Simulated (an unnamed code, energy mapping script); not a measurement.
# Spin model of MnI2 in the CdI2 structure from collinear orders, part 2 of 3

Wanted: the magnetic order of MnI2 in the CdI2 structure, its couplings and an estimate of its ordering temperature, by PBEsol+U (4.4 eV).

PBEsol with U = 4.4 eV on Mn d, ortho-atomic projectors; plane waves, U on orthogonalised atomic orbitals unless named otherwise, collinear spin, no spin–orbit coupling.

So far. Step 4 (Parallel start in cell A (6 atoms)): The run ends ferromagnetic.

## Step 5: Run 2 (compensated +−; cell A, 6 atoms)

This order reverses 4 of the 6 neighbours at 4.15 Å, 0 of the 2 neighbours at 6.80 Å and 4 of the 6 neighbours at 7.19 Å, counted for an average magnetic atom.

File input.yaml:

```yaml
crystal:
  lattice:
    - [-4.149875062, 0.0, 0.0]
    - [0.0, 0.0, -6.801329471]
    - [0.0, -7.187794452, 0.0]
  atoms:
    - { symbol: Mn, position: [0.5, 0.0, 0.5], spin: 4.5 }
    - { symbol: Mn, position: [0.0, 0.0, 0.0], spin: -4.5 }
    - { symbol: I, position: [0.500000001, 0.752087581, 0.166666666] }
    - { symbol: I, position: [0.0, 0.752087581, 0.666666666] }
    - { symbol: I, position: [0.0, 0.247912419, 0.333333334] }
    - { symbol: I, position: [0.499999999, 0.247912419, 0.833333334] }
magnetization:
  spin_polarized: true
kpoints:
  mp_grid: { grid: [6, 4, 4] }
hamiltonian:
  xc: pbesol
  hubbard:
    sites:
      - { species: Mn, l: d, u_eff: 4.4 }
      - { site: 0, l: d, u_eff: 4.4, starting_ns: [{ spin: up, occupation_matrix: mn1_major }, { spin: down, occupation_matrix: mn1_minor }] }
      - { site: 1, l: d, u_eff: 4.4, starting_ns: [{ spin: up, occupation_matrix: mn1_minor }, { spin: down, occupation_matrix: mn1_major }] }
    projectors: ortho-atomic
    occupation_matrices:
      mn1_major:
        matrix:
          - [0.999, 0.0, 0.0, 0.0, 0.0]
          - [0.0, 0.998, 0.0, 0.0, -0.001]
          - [0.0, 0.0, 0.998, -0.001, 0.0]
          - [0.0, 0.0, -0.001, 0.998, 0.0]
          - [0.0, -0.001, 0.0, 0.0, 0.998]
      mn1_minor:
        matrix:
          - [0.017, 0.0, 0.0, 0.0, 0.0]
          - [0.0, 0.075, 0.0, 0.0, 0.041]
          - [0.0, 0.0, 0.075, 0.041, 0.0]
          - [0.0, 0.0, 0.041, 0.046, 0.0]
          - [0.0, 0.041, 0.0, 0.0, 0.046]
scf:
  occupations: { method: fermi_dirac, width: 0.03 }
output:
  eigenvalues: true
  write_density: true
  write_potential: true
  elf: true
  volumetric_format: npy
```

The run is started by

```bash
dft run input.yaml --threads 4 --pin off --max-ram 8192MiB --backend cpu --events-out ev --progress --plain --runs-dir out
```

Numbers of over 12 decimals in the logs are rounded to 6 here.

The program printed:

```text
[...]
Crystal: 6 atoms, lattice volume = 202.873 Å³
Basis set: ecut = 420 eV, 3951 PW (Γ)
Bands: 65, of which v1, the nominal top of the filled ones, is band 49 counted from 1 (48 counted from 0)
Symmetry: 4 space group operations
[...]
k-points: 40 of 96
[...]
Starting moments: Σ|m| = 9 μB on 2 of 6 sites
Starting magnetic order: antiferromagnet; a translation exchanges its spin sublattices: spin-degenerate at every k-point
[...]
SCF iter   1: F=—  HF=-37471.169704 eV  |F-HF|=—  |Δ(HF+E_count)|=         —  Δρ=6.01e-2 (↑6.01e-2 ↓6.01e-2)  dr2=4.53e1  dr2_m=5.28e-1  M=0.000 μB ∫|m|=8.102 μB  β_m=0.30  ethr=3.10e-3  ⟨swp⟩=7.7  Hψ=10927  notcnv=0  defer=24
[...]
SCF iter  12: F=-37467.208684 eV  HF=-37467.208684 eV  |F-HF|=1.56e-8  |Δ(HF+E_count)|=   1.76e-7  Δρ=8.56e-7 (↑8.56e-7 ↓8.56e-7)  dr2=9.73e-9  dr2_m=2.26e-11  M=0.000 μB ∫|m|=9.834 μB  ethr=1.02e-10  ⟨swp⟩=12.5  Hψ=11497  notcnv=0
SCF 1 converged in 12 iterations: F = -37467.208684 eV  dr2 = 9.73e-9
[...]
SCF converged after 12 iterations
Magnetization: 0.0000 μB (49.0000 up, 49.0000 down)
Absolute magnetization: 9.8352 μB (∫|ρ↑−ρ↓|, with the PAW one-centre terms)
[...]
Per-site moments (μB) at R_I (Å): [(4.642819, 1.208529), (-4.642819, 1.208529), (-0.010037, 1.208529), (0.010037, 1.208529), (0.010037, 1.208529), (-0.010037, 1.208529)]
Free energy (F): -37467.208684 eV
[...]
Internal energy: -37467.208684 eV  (E = F + TS)
E sigma→0 (E₀):  -37467.208684 eV
Fermi energy:    7.415670 eV
[...]
--- Specified on-site occupations, and those of the state reported ---
  electrons in the specified blocks: 10.5000 specified, 10.5079 found
[...]
--- Band table (eV; the first three rows and the last of 80) ---
  k-point 0 ↑: bands = [... 45 lower, 5.7440, 5.8069, 5.8320, 5.9582, 8.9532, 9.2422, 9.7544, 9.7945, ... 12 higher]
  k-point 1 ↑: bands = [... 45 lower, 5.5102, 5.5542, 5.8741, 6.0729, 9.1755, 9.4615, 9.7785, 9.7882, ... 12 higher]
  k-point 2 ↑: bands = [... 45 lower, 5.3496, 5.4282, 5.8928, 6.1214, 9.2339, 9.7480, 9.7670, 9.8761, ... 12 higher]
  k-point 39 ↓: bands = [... 45 lower, 4.8120, 4.8423, 5.5806, 5.6786, 8.7650, 9.5347, 9.6945, 9.7252, ... 12 higher]
Occupation matrices written to <dir>
```

Wall time 11 s (4 threads of Arm Neoverse V2, shared host); peak memory 1.1 GiB.

Spin moment in the sphere by atom:

```csv
atom,spin moment in the sphere (μB)
Mn1,4.64
Mn2,-4.64
I3,-0.01
I4,0.01
I5,0.01
I6,-0.01
```

The run ends antiferromagnetic, 2.50 meV a magnetic atom above the parallel order of its cell.

Spin density in the bc plane at fractional x = 0.000, with atoms of Mn and I within 0.2 Å of it.

Ten even steps from '_' (-7.7 e/Å³) to '@' (0.0 e/Å³), each cell a mean:
```
--##@@@@@@@@@@@@@@@@@@@@@@@@@@@@@@%%++
%%@@@@@@@@@@@@@@@@@@@@@@@@@@@@@@@@@@%%
@@@@@@@@@@@@@@@@@@@@@@@@@@@@@@@@@@@@@@
@@@@@@@@@@@@@@@@@@@@@@@@@@@@@@@@@@@@@@
@@@@@@@@@@@@@@@@@@@@@@@@@@@@@@@@@@@@@@
@@@@@@@@@@@@@@@@@@@@@@@@@@@@@@@@@@@@@@
@@@@@@@@@@@@@@@@@@@@@@@@@@@@@@@@@@@@@@
@@@@@@@@@@@@@@@@@@@@@@@@@@@@@@@@@@@@@@
@@@@@@@@@@@@@@@@@@@@@@@@@@@@@@@@@@@@@@
@@@@@@@@@@@@@@@@@@@@@@@@@@@@@@@@@@@@@@
@@@@@@@@@@@@@@@@@@@@@@@@@@@@@@@@@@@@@@
@@@@@@@@@@@@@@@@@@@@@@@@@@@@@@@@@@@@@@
@@@@@@@@@@@@@@@@@@@@@@@@@@@@@@@@@@@@@@
@@@@@@@@@@@@@@@@@@@@@@@@@@@@@@@@@@@@@@
@@@@@@@@@@@@@@@@@@@@@@@@@@@@@@@@@@@@@@
@@@@@@@@@@@@@@@@@@@@@@@@@@@@@@@@@@@@@@
@@@@@@@@@@@@@@@@@@@@@@@@@@@@@@@@@@@@@@
@@@@@@@@@@@@@@@@@@@@@@@@@@@@@@@@@@@@@@
**%%@@@@@@@@@@@@@@@@@@@@@@@@@@@@@@@@##
__**@@@@@@@@@@@@@@@@@@@@@@@@@@@@@@%%--
```
Columns run along b (6.8 Å), rows up along c (7.2 Å). Atoms in or near the plane, at fractional coordinates: Mn at (0.00, 0.00), I at (0.75, 0.67), I at (0.25, 0.33).

ELF in the bc plane at fractional x = 0.000, with atoms of Mn and I within 0.2 Å of it. It is the smooth field of the valence electrons, not physical close to the nuclei.

Ten even steps from '0' (0.00) to '9' (0.87), each cell a mean:
```
9631100000000011148
5311100000012333124
1111100000146777521
1110000000478878863
2000000001687666775
2000000003887423676
2000000003886342577
2000000002787434676
1123444201588766774
1257787620268877752
2577777861025666421
3776446884001121100
4764235786100000001
5764335786100000001
4776446885000000001
2687777873000000001
1257888741000001111
3223555310000001113
7521111000000001137
9731100000000001159
```
Columns run along b (6.8 Å), rows up along c (7.2 Å). Atoms in or near the plane, at fractional coordinates: Mn at (0.00, 0.00), I at (0.75, 0.67), I at (0.25, 0.33).

## Step 6: Parallel start in cell B (6 atoms)

A new cell needs its own zero of energy.

This run holds the same structure in another cell (b 6.801 → 4.150 Å, c 7.188 → 13.603 Å, γ 90.0 → 120.0°).

File input.yaml:

```yaml
crystal:
  lattice:
    - [4.149875062, 0.0, 0.0]
    - [-2.074937531, 3.593897226, 0.0]
    - [0.0, 0.0, 13.602658942]
  atoms:
    - { symbol: Mn, position: [0.0, 0.0, 0.0], spin: 4.5 }
    - { symbol: Mn, position: [0.0, 0.0, 0.5], spin: 4.5 }
    - { symbol: I, position: [0.333333333, 0.666666667, 0.12395621] }
    - { symbol: I, position: [0.333333333, 0.666666667, 0.62395621] }
    - { symbol: I, position: [0.666666667, 0.333333333, 0.37604379] }
    - { symbol: I, position: [0.666666667, 0.333333333, 0.87604379] }
magnetization:
  spin_polarized: true
kpoints:
  mp_grid: { grid: [7, 7, 2] }
hamiltonian:
  xc: pbesol
  hubbard:
    sites:
      - { species: Mn, l: d, u_eff: 4.4 }
      - { site: 0, l: d, u_eff: 4.4, starting_ns: [{ spin: up, occupation_matrix: mn1_major }, { spin: down, occupation_matrix: mn1_minor }] }
      - { site: 1, l: d, u_eff: 4.4, starting_ns: [{ spin: up, occupation_matrix: mn1_major }, { spin: down, occupation_matrix: mn1_minor }] }
    projectors: ortho-atomic
    occupation_matrices:
      mn1_major:
        matrix:
          - [0.999, 0.0, 0.0, 0.0, 0.0]
          - [0.0, 0.998, 0.0, 0.0, -0.001]
          - [0.0, 0.0, 0.998, -0.001, 0.0]
          - [0.0, 0.0, -0.001, 0.998, 0.0]
          - [0.0, -0.001, 0.0, 0.0, 0.998]
      mn1_minor:
        matrix:
          - [0.017, 0.0, 0.0, 0.0, 0.0]
          - [0.0, 0.075, 0.0, 0.0, 0.041]
          - [0.0, 0.0, 0.075, 0.041, 0.0]
          - [0.0, 0.0, 0.041, 0.046, 0.0]
          - [0.0, 0.041, 0.0, 0.0, 0.046]
scf:
  occupations: { method: fermi_dirac, width: 0.03 }
output:
  eigenvalues: true
```

The program printed:

```text
[...]
Crystal: 6 atoms, lattice volume = 202.873 Å³
Basis set: ecut = 420 eV, 3891 PW (Γ)
Bands: 65, of which v1, the nominal top of the filled ones, is band 49 counted from 1 (48 counted from 0)
Symmetry: 24 space group operations
[...]
k-points: 16 of 98
[...]
Starting moments: Σ|m| = 9 μB on 2 of 6 sites
[...]
k-point 0 ↑: bands = [... 45 lower, 5.5687, 5.5687, 5.6959, 5.6959, 5.7943, 6.0436, 6.0436, 6.1979, ... 12 higher]
  k-point 1 ↑: bands = [... 45 lower, 5.0593, 5.6227, 5.6227, 5.6227, 5.6227, 6.1302, 6.1302, 6.1302, ... 12 higher]
  k-point 2 ↑: bands = [... 45 lower, 4.7439, 5.0882, 5.3400, 5.3456, 5.3905, 5.5064, 5.9204, 6.0550, ... 12 higher]
  k-point 15 ↓: bands = [... 45 lower, 9.5855, 9.6511, 9.6511, 9.8004, 9.8004, 9.9238, 9.9238, 9.9959, ... 12 higher]
Occupation matrices written to <dir>
[key lines of the parts left out:]
SCF converged after 12 iterations
Magnetization: 10.0000 μB (54.0000 up, 44.0000 down)
Free energy (F): -37467.213937 eV
Fermi energy:    7.580619 eV
```

The job ended after 7.5 s (4 threads; peak memory 0.87 GiB; 29 s of CPU time).

The run ends ferromagnetic. For each magnetic atom its energy differs from the parallel run of the first cell by -0.13 meV, an error that one common reference would have brought in.

## Step 7: Run 4 (compensated +−; cell B, 6 atoms)

This order reverses 0 of the 6 neighbours at 4.15 Å, 2 of the 2 neighbours at 6.80 Å and 0 of the 6 neighbours at 7.19 Å, counted for an average magnetic atom.

input.yaml: that of step 6 with these lines changed.

```diff
@@ -7,3 +7,3 @@
     - { symbol: Mn, position: [0.0, 0.0, 0.0], spin: 4.5 }
-    - { symbol: Mn, position: [0.0, 0.0, 0.5], spin: 4.5 }
+    - { symbol: Mn, position: [0.0, 0.0, 0.5], spin: -4.5 }
     - { symbol: I, position: [0.333333333, 0.666666667, 0.12395621] }
@@ -22,3 +22,3 @@
       - { site: 0, l: d, u_eff: 4.4, starting_ns: [{ spin: up, occupation_matrix: mn1_major }, { spin: down, occupation_matrix: mn1_minor }] }
-      - { site: 1, l: d, u_eff: 4.4, starting_ns: [{ spin: up, occupation_matrix: mn1_major }, { spin: down, occupation_matrix: mn1_minor }] }
+      - { site: 1, l: d, u_eff: 4.4, starting_ns: [{ spin: up, occupation_matrix: mn1_minor }, { spin: down, occupation_matrix: mn1_major }] }
     projectors: ortho-atomic
```

The program printed:

```text
[...]
Crystal: 6 atoms, lattice volume = 202.873 Å³
Basis set: ecut = 420 eV, 3891 PW (Γ)
Bands: 65, of which v1, the nominal top of the filled ones, is band 49 counted from 1 (48 counted from 0)
Symmetry: 12 space group operations
[...]
k-points: 16 of 98
[...]
Starting moments: Σ|m| = 9 μB on 2 of 6 sites
[...]
k-point 0 ↑: bands = [... 45 lower, 5.7561, 5.8322, 6.1243, 6.1243, 9.3405, 9.4577, 9.4577, 9.4666, ... 12 higher]
  k-point 1 ↑: bands = [... 45 lower, 5.7101, 5.7101, 6.1335, 6.1335, 9.4439, 9.4576, 9.4576, 9.7414, ... 12 higher]
  k-point 2 ↑: bands = [... 45 lower, 5.4131, 5.5386, 5.8512, 6.0900, 9.3713, 9.6144, 9.6533, 9.7835, ... 12 higher]
  k-point 15 ↓: bands = [... 45 lower, 4.6653, 4.7394, 5.3701, 5.5586, 9.6090, 9.6798, 9.6800, 9.7824, ... 12 higher]
Occupation matrices written to <dir>
[key lines of the parts left out:]
SCF converged after 12 iterations
Magnetization: 0.0000 μB (49.0000 up, 49.0000 down)
Free energy (F): -37467.215392 eV
Fermi energy:    7.562569 eV
```

Wall time 3.5 s (4 threads); peak memory 0.82 GiB.

The run ends antiferromagnetic, 0.73 meV a magnetic atom below the parallel order of its cell.

## Step 8: Run 5 (parallel; cell C, 9 atoms)

The parallel order again, as the reference for this cell.

File input.yaml:

```yaml
crystal:
  lattice:
    - [0.0, 0.0, -6.801329471]
    - [0.0, 7.187794452, 0.0]
    - [6.224812593, -3.593897226, 0.0]
  atoms:
    - { symbol: Mn, position: [0.0, 0.0, 0.0], spin: 4.5 }
    - { symbol: Mn, position: [0.0, 0.333333333, 0.666666667], spin: 4.5 }
    - { symbol: Mn, position: [0.0, 0.666666667, 0.333333333], spin: 4.5 }
    - { symbol: I, position: [0.752087581, 0.333333333, 0.0] }
    - { symbol: I, position: [0.752087581, 0.666666667, 0.666666666] }
    - { symbol: I, position: [0.752087581, 0.0, 0.333333333] }
    - { symbol: I, position: [0.247912419, 0.333333333, 0.333333334] }
    - { symbol: I, position: [0.247912419, 0.666666667, 0.0] }
    - { symbol: I, position: [0.247912419, 0.0, 0.666666667] }
magnetization:
  spin_polarized: true
kpoints:
  mp_grid: { grid: [4, 4, 4] }
hamiltonian:
  xc: pbesol
  hubbard:
    sites:
      - { species: Mn, l: d, u_eff: 4.4 }
      - { site: 0, l: d, u_eff: 4.4, starting_ns: [{ spin: up, occupation_matrix: mn1_major }, { spin: down, occupation_matrix: mn1_minor }] }
      - { site: 1, l: d, u_eff: 4.4, starting_ns: [{ spin: up, occupation_matrix: mn1_major }, { spin: down, occupation_matrix: mn1_minor }] }
      - { site: 2, l: d, u_eff: 4.4, starting_ns: [{ spin: up, occupation_matrix: mn1_major }, { spin: down, occupation_matrix: mn1_minor }] }
    projectors: ortho-atomic
    occupation_matrices:
      mn1_major:
        matrix:
          - [0.999, 0.0, 0.0, 0.0, 0.0]
          - [0.0, 0.998, 0.0, 0.0, -0.001]
          - [0.0, 0.0, 0.998, -0.001, 0.0]
          - [0.0, 0.0, -0.001, 0.998, 0.0]
          - [0.0, -0.001, 0.0, 0.0, 0.998]
      mn1_minor:
        matrix:
          - [0.017, 0.0, 0.0, 0.0, 0.0]
          - [0.0, 0.075, 0.0, 0.0, 0.041]
          - [0.0, 0.0, 0.075, 0.041, 0.0]
          - [0.0, 0.0, 0.041, 0.046, 0.0]
          - [0.0, 0.041, 0.0, 0.0, 0.046]
scf:
  occupations: { method: fermi_dirac, width: 0.03 }
output:
  eigenvalues: true
```

The program printed:

```text
[...]
Crystal: 9 atoms, lattice volume = 304.310 Å³
Basis set: ecut = 420 eV, 5939 PW (Γ)
Bands: 97, of which v1, the nominal top of the filled ones, is band 74 counted from 1 (73 counted from 0)
Symmetry: 36 space group operations
[...]
k-points: 13 of 64
[...]
Starting moments: Σ|m| = 13.5 μB on 3 of 9 sites
[...]
k-point 0 ↑: bands = [... 70 lower, 3.8277, 3.8277, 4.9385, 4.9385, 4.9385, 4.9385, 5.6958, 5.6958, ... 19 higher]
  k-point 1 ↑: bands = [... 70 lower, 4.0205, 4.5439, 4.8023, 4.8111, 5.0323, 5.2984, 5.3244, 5.5247, ... 19 higher]
  k-point 2 ↑: bands = [... 70 lower, 3.9073, 3.9073, 4.3509, 5.2241, 5.2241, 5.3540, 5.3540, 5.4127, ... 19 higher]
  k-point 12 ↓: bands = [... 70 lower, 9.6569, 9.6569, 9.7687, 9.7687, 9.7852, 9.8310, 9.9400, 9.9956, ... 19 higher]
Occupation matrices written to <dir>
[key lines of the parts left out:]
SCF converged after 12 iterations
Magnetization: 15.0000 μB (81.0000 up, 66.0000 down)
Free energy (F): -56200.821670 eV
Fermi energy:    7.564188 eV
```

It took 14 s on 4 threads; peak memory 1.3 GiB.

The run ends ferromagnetic. For each magnetic atom its energy differs from the parallel run of the first cell by -0.39 meV, an error that one common reference would have brought in.

## Step 9: Order 6: uncompensated ++−, cell C of 9 atoms

This order reverses 4 of the 6 neighbours at 4.15 Å, 0 of the 2 neighbours at 6.80 Å and 0 of the 6 neighbours at 7.19 Å, counted for an average magnetic atom.

input.yaml: that of step 8 with these lines changed.

```diff
@@ -8,3 +8,3 @@
     - { symbol: Mn, position: [0.0, 0.333333333, 0.666666667], spin: 4.5 }
-    - { symbol: Mn, position: [0.0, 0.666666667, 0.333333333], spin: 4.5 }
+    - { symbol: Mn, position: [0.0, 0.666666667, 0.333333333], spin: -4.5 }
     - { symbol: I, position: [0.752087581, 0.333333333, 0.0] }
@@ -26,3 +26,3 @@
       - { site: 1, l: d, u_eff: 4.4, starting_ns: [{ spin: up, occupation_matrix: mn1_major }, { spin: down, occupation_matrix: mn1_minor }] }
-      - { site: 2, l: d, u_eff: 4.4, starting_ns: [{ spin: up, occupation_matrix: mn1_major }, { spin: down, occupation_matrix: mn1_minor }] }
+      - { site: 2, l: d, u_eff: 4.4, starting_ns: [{ spin: up, occupation_matrix: mn1_minor }, { spin: down, occupation_matrix: mn1_major }] }
     projectors: ortho-atomic
```

The program printed:

```text
[...]
Crystal: 9 atoms, lattice volume = 304.310 Å³
Basis set: ecut = 420 eV, 5939 PW (Γ)
Bands: 97, of which v1, the nominal top of the filled ones, is band 74 counted from 1 (73 counted from 0)
Symmetry: 12 space group operations
[...]
k-points: 13 of 64
[...]
Starting moments: Σ|m| = 13.5 μB on 3 of 9 sites
[...]
k-point 0 ↑: bands = [... 70 lower, 4.9586, 5.7280, 5.7280, 5.8170, 5.8170, 5.8195, 8.9634, 9.2875, ... 19 higher]
  k-point 1 ↑: bands = [... 70 lower, 5.1207, 5.1274, 5.4417, 5.6713, 5.7587, 5.9269, 9.2772, 9.4823, ... 19 higher]
  k-point 2 ↑: bands = [... 70 lower, 5.2945, 5.3079, 5.3823, 5.3900, 5.9616, 5.9887, 9.0185, 9.5998, ... 19 higher]
  k-point 12 ↓: bands = [... 70 lower, 5.6933, 9.1126, 9.4445, 9.4645, 9.6192, 9.7087, 9.7739, 9.7813, ... 19 higher]
Occupation matrices written to <dir>
[key lines of the parts left out:]
SCF converged after 12 iterations
Magnetization: 5.0000 μB (76.0000 up, 71.0000 down)
Free energy (F): -56200.814466 eV
Fermi energy:    7.496993 eV
```

Run time: 14 s. Hardware: 4 threads; peak memory 1.3 GiB; 55 s of CPU time.

The run ends ferrimagnetic, 2.40 meV a magnetic atom above the parallel order of its cell.

## Step 10: Run 7 (parallel; cell D, 6 atoms)

The parallel order again, as the reference for this cell.

File input.yaml:

```yaml
crystal:
  lattice:
    - [-4.149875062, 0.0, 0.0]
    - [0.0, 7.187794452, 0.0]
    - [2.074937531, -3.593897226, -6.801329471]
  atoms:
    - { symbol: Mn, position: [0.0, 0.0, 0.0], spin: 4.5 }
    - { symbol: Mn, position: [0.5, 0.5, 0.0], spin: 4.5 }
    - { symbol: I, position: [0.876043791, 0.209377124, 0.752087581] }
    - { symbol: I, position: [0.376043791, 0.709377124, 0.752087581] }
    - { symbol: I, position: [0.123956209, 0.790622876, 0.247912419] }
    - { symbol: I, position: [0.623956209, 0.290622876, 0.247912419] }
magnetization:
  spin_polarized: true
kpoints:
  mp_grid: { grid: [7, 4, 7] }
hamiltonian:
  xc: pbesol
  hubbard:
    sites:
      - { species: Mn, l: d, u_eff: 4.4 }
      - { site: 0, l: d, u_eff: 4.4, starting_ns: [{ spin: up, occupation_matrix: mn1_major }, { spin: down, occupation_matrix: mn1_minor }] }
      - { site: 1, l: d, u_eff: 4.4, starting_ns: [{ spin: up, occupation_matrix: mn1_major }, { spin: down, occupation_matrix: mn1_minor }] }
    projectors: ortho-atomic
    occupation_matrices:
      mn1_major:
        matrix:
          - [0.999, 0.0, 0.0, 0.0, 0.0]
          - [0.0, 0.998, 0.0, 0.0, -0.001]
          - [0.0, 0.0, 0.998, -0.001, 0.0]
          - [0.0, 0.0, -0.001, 0.998, 0.0]
          - [0.0, -0.001, 0.0, 0.0, 0.998]
      mn1_minor:
        matrix:
          - [0.017, 0.0, 0.0, 0.0, 0.0]
          - [0.0, 0.075, 0.0, 0.0, 0.041]
          - [0.0, 0.0, 0.075, 0.041, 0.0]
          - [0.0, 0.0, 0.041, 0.046, 0.0]
          - [0.0, 0.041, 0.0, 0.0, 0.046]
scf:
  occupations: { method: fermi_dirac, width: 0.03 }
output:
  eigenvalues: true
```

The program printed:

```text
[...]
Crystal: 6 atoms, lattice volume = 202.873 Å³
Basis set: ecut = 420 eV, 3985 PW (Γ)
Bands: 65, of which v1, the nominal top of the filled ones, is band 49 counted from 1 (48 counted from 0)
Symmetry: 8 space group operations
[...]
k-points: 60 of 196
[...]
Starting moments: Σ|m| = 9 μB on 2 of 6 sites
[...]
k-point 0 ↑: bands = [... 45 lower, 4.5608, 4.6187, 5.6355, 5.6958, 5.6958, 5.7007, 5.7942, 6.0436, ... 12 higher]
  k-point 1 ↑: bands = [... 45 lower, 4.4335, 4.5139, 5.5107, 5.6530, 5.6647, 5.6647, 5.7699, 6.0796, ... 12 higher]
  k-point 2 ↑: bands = [... 45 lower, 4.0823, 4.4228, 4.8938, 5.5734, 5.6095, 5.6095, 5.9127, 6.1463, ... 12 higher]
  k-point 59 ↓: bands = [... 45 lower, 9.0720, 9.5981, 9.6087, 9.7188, 9.7420, 10.0451, 10.0525, 10.0924, ... 12 higher]
Occupation matrices written to <dir>
[key lines of the parts left out:]
SCF converged after 12 iterations
Magnetization: 10.0000 μB (54.0000 up, 44.0000 down)
Free energy (F): -37467.214355 eV
Fermi energy:    7.570819 eV
```

Run time: 30 s. Hardware: 4 threads; peak memory 1.5 GiB; 1.9 min of CPU time.

The run ends ferromagnetic. For each magnetic atom its energy differs from the parallel run of the first cell by -0.34 meV, an error that one common reference would have brought in.

(Continued in part 3 of 3.)

[Logs and program files are shortened in this print: banners, set-up blocks, solver, clock and traceback lines can be left out without a mark of their own.]

[Logs are printed without paths, hosts, clocks, repeated set-up lines and the standing remarks that a program may print on its own settings, such as how far it seeks lower states.]

[Hosts, paths, dates, database ids (printed as entryN), source tags and the programs' standing remarks are cut or masked in the printed files.]

[Where a cell is said to come from a database of computed structures, the database is the Materials Project.]
